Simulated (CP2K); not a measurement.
## Near-edge X-ray absorption of 2-formylthiophene by TDDFT

Where do the core excitations of 2-formylthiophene lie (O K edge), and which settings decide that?

Main program and level: CP2K 2026.2; linear-response TDDFT with core-valence separation, all-electron GAPW.

Report form: the programs' logs are mostly left out.

## (1) Set-up

Bond lengths: O1–C2 1.229 Å, C2–C3 1.447 Å, C3–C4 1.381 Å, C4–C5 1.426 Å, C5–C6 1.377 Å, C3–S7 1.710 Å, C6–S7 1.710 Å, C2–H8 1.104 Å, C4–H9 1.084 Å, C5–H10 1.083 Å, C6–H11 1.082 Å. Angles: O1–C2–C3 126.6°, O1–C2–H8 119.0°, C3–C2–H8 114.4°, C2–C3–C4 127.9°, C2–C3–S7 120.4°, C4–C3–S7 111.7°, C3–C4–C5 112.2°, C3–C4–H9 123.8°, C5–C4–H9 124.0°, C4–C5–C6 111.9°, C4–C5–H10 124.7°, C6–C5–H10 123.3°, C5–C6–S7 112.0°, C5–C6–H11 127.9°.

## (2) Geometry

The start structure is a rough guess, built from the bonding pattern.

Input file run.inp:

```
&GLOBAL
  PROJECT mol
  RUN_TYPE GEO_OPT
  PRINT_LEVEL LOW
  PREFERRED_DIAG_LIBRARY SCALAPACK
&END GLOBAL
&MOTION
  &GEO_OPT
    OPTIMIZER BFGS
    MAX_ITER 60
    MAX_FORCE 6.0E-4
    MAX_DR 6.0E-3
    RMS_DR 3.0E-3
  &END GEO_OPT
&END MOTION
&FORCE_EVAL
  &DFT
    BASIS_SET_FILE_NAME BASIS_MOLOPT_UZH
    POTENTIAL_FILE_NAME POTENTIAL_UZH
    CHARGE 0
    &MGRID
      CUTOFF 320
      REL_CUTOFF 40
    &END MGRID
    &SCF
      EPS_SCF 1.0E-6
      MAX_SCF 60
    &END SCF
    &XC
      &XC_FUNCTIONAL PBE
      &END XC_FUNCTIONAL
    &END XC
  &END DFT
  &SUBSYS
    &CELL
      ABC 13 13 13
      PERIODIC XYZ
    &END CELL
    &TOPOLOGY
      &CENTER_COORDINATES
      &END CENTER_COORDINATES
    &END TOPOLOGY
    &COORD
      O     2.875400    1.019500    0.557400
      C     2.141300    0.157300    0.079900
      C     0.694400    0.156200    0.084500
      C    -0.155000   -0.796900   -0.443100
      C    -1.528000   -0.461300   -0.251400
      C    -1.677200    0.734400    0.414900
      S    -0.170300    1.443500    0.804300
      H     2.596100   -0.721000   -0.410700
      H     0.184600   -1.695500   -0.944700
      H    -2.363500   -1.065300   -0.584700
      H    -2.597800    1.229200    0.693600
    &END COORD
    &KIND O
      BASIS_SET TZV2P-MOLOPT-PBE-GTH-q6
      POTENTIAL GTH-PBE-q6
    &END KIND
    &KIND C
      BASIS_SET TZV2P-MOLOPT-PBE-GTH-q4
      POTENTIAL GTH-PBE-q4
    &END KIND
    &KIND S
      BASIS_SET TZV2P-MOLOPT-PBE-GTH-q6
      POTENTIAL GTH-PBE-q6
    &END KIND
    &KIND H
      BASIS_SET TZV2P-MOLOPT-PBE-GTH-q1
      POTENTIAL GTH-PBE-q1
    &END KIND
  &END SUBSYS
&END FORCE_EVAL
```

On the command line:

```console
$ OMP_NUM_THREADS=2 cp2k.psmp -i run.inp -o run.out
```

Run time: 6.2 min. Hardware: 2 threads of Arm Neoverse N1, shared host; peak memory 1.2 GiB.

The optimisation converged. Bond lengths (Å): O1–C2 1.231, C2–C3 1.455, C3–C4 1.390, C3–S7 1.733, C4–C5 1.413, C5–C6 1.383, C6–S7 1.712, C–H 1.087 to 1.118.

## (3) O K edge, PBEh(45%), aug-cc-pVDZ

One atom of each bonding pattern is excited: O1 (bonded to C).

Input file run.inp:

```
&GLOBAL
  PROJECT mol
  RUN_TYPE ENERGY
  PRINT_LEVEL LOW
  PREFERRED_DIAG_LIBRARY SCALAPACK
&END GLOBAL
&FORCE_EVAL
  &DFT
    BASIS_SET_FILE_NAME EMSL_BASIS_SETS
    POTENTIAL_FILE_NAME POTENTIAL
    AUTO_BASIS RI_XAS MEDIUM
    CHARGE 0
    &MGRID
      CUTOFF 300
      REL_CUTOFF 50
      NGRIDS 5
    &END MGRID
    &QS
      METHOD GAPW
    &END QS
    &POISSON
      PERIODIC NONE
      PSOLVER WAVELET
    &END POISSON
    &SCF
      SCF_GUESS ATOMIC
      EPS_SCF 1.0E-07
      MAX_SCF 60
    &END SCF
    &XC
      &XC_FUNCTIONAL
        &HYB_GGA_XC_PBEH
          _BETA 0.45
        &END HYB_GGA_XC_PBEH
      &END XC_FUNCTIONAL
      &HF
        FRACTION 0.45
        &MEMORY
          MAX_MEMORY 4800
        &END MEMORY
      &END HF
    &END XC
    &XAS_TDP
      &DONOR_STATES
        DEFINE_EXCITED BY_INDEX
        ATOM_LIST 1
        STATE_TYPES 1s
        N_SEARCH 11
        LOCALIZE
      &END DONOR_STATES
      TAMM_DANCOFF T
      N_EXCITED 30
      GRID O 150 200
      &KERNEL
        RI_REGION 3
        &XC_FUNCTIONAL
          &HYB_GGA_XC_PBEH
            _BETA 0.45
          &END HYB_GGA_XC_PBEH
        &END XC_FUNCTIONAL
        &EXACT_EXCHANGE
          FRACTION 0.45
        &END EXACT_EXCHANGE
      &END KERNEL
    &END XAS_TDP
    &LOCALIZE
    &END LOCALIZE
  &END DFT
  &SUBSYS
    &CELL
      ABC 14 14 14
      PERIODIC NONE
    &END CELL
    &TOPOLOGY
      &CENTER_COORDINATES
      &END CENTER_COORDINATES
    &END TOPOLOGY
    &COORD
      O     2.868112    1.047159    0.556888
      C     2.150984    0.165534    0.083989
      C     0.696489    0.170204    0.098831
      C    -0.152006   -0.792734   -0.434070
      C    -1.518285   -0.476189   -0.257932
      C    -1.687797    0.725269    0.406032
      S    -0.201052    1.467576    0.816464
      H     2.595412   -0.732291   -0.411750
      H     0.217948   -1.688250   -0.930778
      H    -2.345491   -1.093448   -0.600798
      H    -2.624315    1.207172    0.673124
    &END COORD
    &KIND O
      BASIS_SET aug-cc-pVDZ
      POTENTIAL ALL
    &END KIND
    &KIND C
      BASIS_SET aug-cc-pVDZ
      POTENTIAL ALL
    &END KIND
    &KIND S
      BASIS_SET aug-cc-pVDZ
      POTENTIAL ALL
    &END KIND
    &KIND H
      BASIS_SET aug-cc-pVDZ
      POTENTIAL ALL
    &END KIND
  &END SUBSYS
&END FORCE_EVAL
```

Run time: 2.7 min. Hardware: 2 threads; peak memory 2.3 GiB.

201 basis functions. The leading line of an atom is its first one with 35 % of the strongest within 2.5 eV of its lowest line over the strength cut. The first lines with a strength over 0.0015, states within 0.01 eV together:

| atom | energy (eV) | states | strength, one atom |
| --- | --- | --- | --- |
| O1 (bonded to C) | 526.13 | 1 | 0.0411 |
|  | 531.43 | 1 | 0.0032 |
|  | 532.39 | 1 | 0.0019 |
|  | 533.02 | 1 | 0.0019 |
|  | 533.20 | 1 | 0.0020 |
|  | 534.40 | 1 | 0.0018 |
|  | 534.64 | 1 | 0.0088 |

On this uncorrected scale the thresholds (GW2X ionisation energy less its shift, from the run below) lie at O1 533.0 eV; lines above them are discretised continuum.

Broadened with Gaussians of full width 0.5 eV, alike atoms added (oscillator strength per eV; rows of zeros left out):

| E (eV) | sum |
| --- | --- |
| 525.50 | 0.001 |
| 525.75 | 0.016 |
| 526.00 | 0.064 |
| 526.25 | 0.065 |
| 526.50 | 0.017 |
| 526.75 | 0.001 |
| 531.00 | 0.001 |
| 531.25 | 0.004 |
| 531.50 | 0.006 |
| 531.75 | 0.003 |
| 532.00 | 0.003 |
| 532.25 | 0.005 |
| 532.50 | 0.004 |
| 532.75 | 0.004 |
| 533.00 | 0.007 |
| 533.25 | 0.006 |
| 533.50 | 0.003 |
| 533.75 | 0.003 |
| 534.00 | 0.005 |
| 534.25 | 0.010 |
| 534.50 | 0.019 |
| 534.75 | 0.017 |
| 535.00 | 0.006 |
| 535.25 | 0.003 |
| 535.50 | 0.004 |
| 535.75 | 0.009 |
| 536.00 | 0.010 |
| 536.25 | 0.005 |
| 536.50 | 0.006 |
| 536.75 | 0.014 |

## (4) GW2X correction, O K edge

Changed: GW2X switched on. The orbitals of the earlier run with this functional and basis are copied in, so most of the SCF is skipped.

run.inp: that of step 3 with these lines changed.

```diff
@@ -25,3 +25,3 @@
     &SCF
-      SCF_GUESS ATOMIC
+      SCF_GUESS RESTART
       EPS_SCF 1.0E-07
@@ -64,2 +64,4 @@
       &END KERNEL
+      &GW2X
+      &END GW2X
     &END XAS_TDP
```

It took 47 s on 2 threads; peak memory 2.4 GiB.

The closing ENERGY line (-664.053 Ha) differs from the SCF total energy (-665.967 Ha); it is printed after the GW2X step and isn't used here.

Against PBEh(45%) in aug-cc-pVDZ, the leading line moves by +4.54 eV, to 530.67 eV.

| atom | GW2X shift (eV) | core ionisation energy (eV) | leading line (eV) | term value (eV) |
| --- | --- | --- | --- | --- |
| O1 | 4.54 | 537.58 | 530.67 | 6.91 |

## (5) Another functional, O K edge

Changed: functional from PBEh(45%) to PBE0.

run.inp: that of step 3 with these lines changed.

```diff
@@ -32,3 +32,2 @@
         &HYB_GGA_XC_PBEH
-          _BETA 0.45
         &END HYB_GGA_XC_PBEH
@@ -36,3 +35,3 @@
       &HF
-        FRACTION 0.45
+        FRACTION 0.25
         &MEMORY
@@ -57,3 +56,2 @@
           &HYB_GGA_XC_PBEH
-            _BETA 0.45
           &END HYB_GGA_XC_PBEH
@@ -61,3 +59,3 @@
         &EXACT_EXCHANGE
-          FRACTION 0.45
+          FRACTION 0.25
         &END EXACT_EXCHANGE
```

It took 2.5 min on 2 threads; peak memory 2.3 GiB.

Against PBEh(45%) in aug-cc-pVDZ, the leading line moves by -7.81 eV, to 518.32 eV; the strength of O1's goes from 0.0411 to 0.0317. The next line of O1 over the strength cut lies 3.53 eV higher, against 5.30.

## (6) GW2X on another functional, O K edge

Changed: functional from PBEh(45%) to PBE0 and GW2X switched on. The orbitals of the earlier run with this functional and basis are copied in, so most of the SCF is skipped.

run.inp: that of step 3 with these lines changed.

```diff
@@ -25,3 +25,3 @@
     &SCF
-      SCF_GUESS ATOMIC
+      SCF_GUESS RESTART
       EPS_SCF 1.0E-07
@@ -32,3 +32,2 @@
         &HYB_GGA_XC_PBEH
-          _BETA 0.45
         &END HYB_GGA_XC_PBEH
@@ -36,3 +35,3 @@
       &HF
-        FRACTION 0.45
+        FRACTION 0.25
         &MEMORY
@@ -57,3 +56,2 @@
           &HYB_GGA_XC_PBEH
-            _BETA 0.45
           &END HYB_GGA_XC_PBEH
@@ -61,5 +59,7 @@
         &EXACT_EXCHANGE
-          FRACTION 0.45
+          FRACTION 0.25
         &END EXACT_EXCHANGE
       &END KERNEL
+      &GW2X
+      &END GW2X
     &END XAS_TDP
```

Wall time 48 s (2 threads); peak memory 2.4 GiB.

The closing ENERGY line (-664.037 Ha) differs from the SCF total energy (-665.928 Ha); it is printed after the GW2X step and isn't used here.

Against PBEh(45%) in aug-cc-pVDZ, the leading line moves by +6.45 eV, to 532.58 eV. The next line of O1 over the strength cut lies 3.53 eV higher, against 5.30.

| atom | GW2X shift (eV) | core ionisation energy (eV) | leading line (eV) | term value (eV) |
| --- | --- | --- | --- | --- |
| O1 | 14.27 | 537.40 | 532.58 | 4.82 |

## (7) Another basis, O K edge

Changed: basis from aug-cc-pVDZ to aug-pc-1.

run.inp: that of step 3 with these lines changed.

```diff
@@ -91,3 +91,3 @@
     &KIND O
-      BASIS_SET aug-cc-pVDZ
+      BASIS_SET aug-pc-1
       POTENTIAL ALL
@@ -95,3 +95,3 @@
     &KIND C
-      BASIS_SET aug-cc-pVDZ
+      BASIS_SET aug-pc-1
       POTENTIAL ALL
@@ -99,3 +99,3 @@
     &KIND S
-      BASIS_SET aug-cc-pVDZ
+      BASIS_SET aug-pc-1
       POTENTIAL ALL
@@ -103,3 +103,3 @@
     &KIND H
-      BASIS_SET aug-cc-pVDZ
+      BASIS_SET aug-pc-1
       POTENTIAL ALL
```

Run time: 2.5 min. Hardware: 2 threads; peak memory 2.3 GiB; 4.3 min of CPU time.

Against PBEh(45%) in aug-cc-pVDZ, the leading line moves by -0.56 eV, to 525.57 eV.

| atom | energy (eV) | states | strength, one atom |
| --- | --- | --- | --- |
| O1 (bonded to C) | 525.57 | 1 | 0.0423 |
|  | 530.86 | 1 | 0.0033 |
|  | 531.76 | 1 | 0.0016 |
|  | 532.37 | 1 | 0.0016 |

## (8) Another input, O K edge

In this try the input is made faulty on purpose, to show what that does.

run.inp: that of step 3 with these lines changed.

```diff
@@ -27,3 +27,3 @@
       EPS_SCF 1.0E-07
-      MAX_SCF 60
+      MAX_SCF 3
     &END SCF
```

It took 48 s on 2 threads; peak memory 2.2 GiB.

The run stopped without converging, so none of its numbers is a property of the system.

The fault put into the input: the SCF is cut at three steps.

## (9) The O K edge level by level

| level | exact exchange (%) | O1 (eV) |
| --- | --- | --- |
| PBE0 | 25 | 518.32 |
| PBEh(45%) | 45 | 526.13 |
| PBE0 + GW2X | 25 | 532.58 |
| PBEh(45%) + GW2X | 45 | 530.67 |

Leading lines.

## (10) Summary of results

```
O 1s ionisation energy, PBEh(45%) + GW2X  : O1 537.58 eV
O K edge, leading lines, PBEh(45%) + GW2X : O1 530.67 eV
```

With GW2X the ionisation energy of O1 follows the functional less (537.40 and 537.58 eV) than the term value does (4.82 and 6.91 eV). At the O K edge the leading line of O1 moves from 518.3 eV (PBE0) to 526.1 eV (PBEh(45%)); with GW2X it lies at 532.6 eV (PBE0) and 530.7 eV (PBEh(45%)). Lines are vertical, at one geometry, with no vibrational structure. GW2X ionisation energies and lines can be off by 1 to 2 eV either way, and a good line position may hide errors that cancel. These values hold no scalar relativity, about 0.4 eV for O 1s. Rydberg lines, and the discretised continuum above threshold, depend on the basis and the box.

[Logs are printed without paths, hosts, clocks, repeated set-up lines and the standing remarks that a program may print on its own settings, such as how far it seeks lower states.]

[Hosts, paths, dates, database ids (printed as entryN), source tags and the programs' standing remarks are cut or masked in the printed files.]
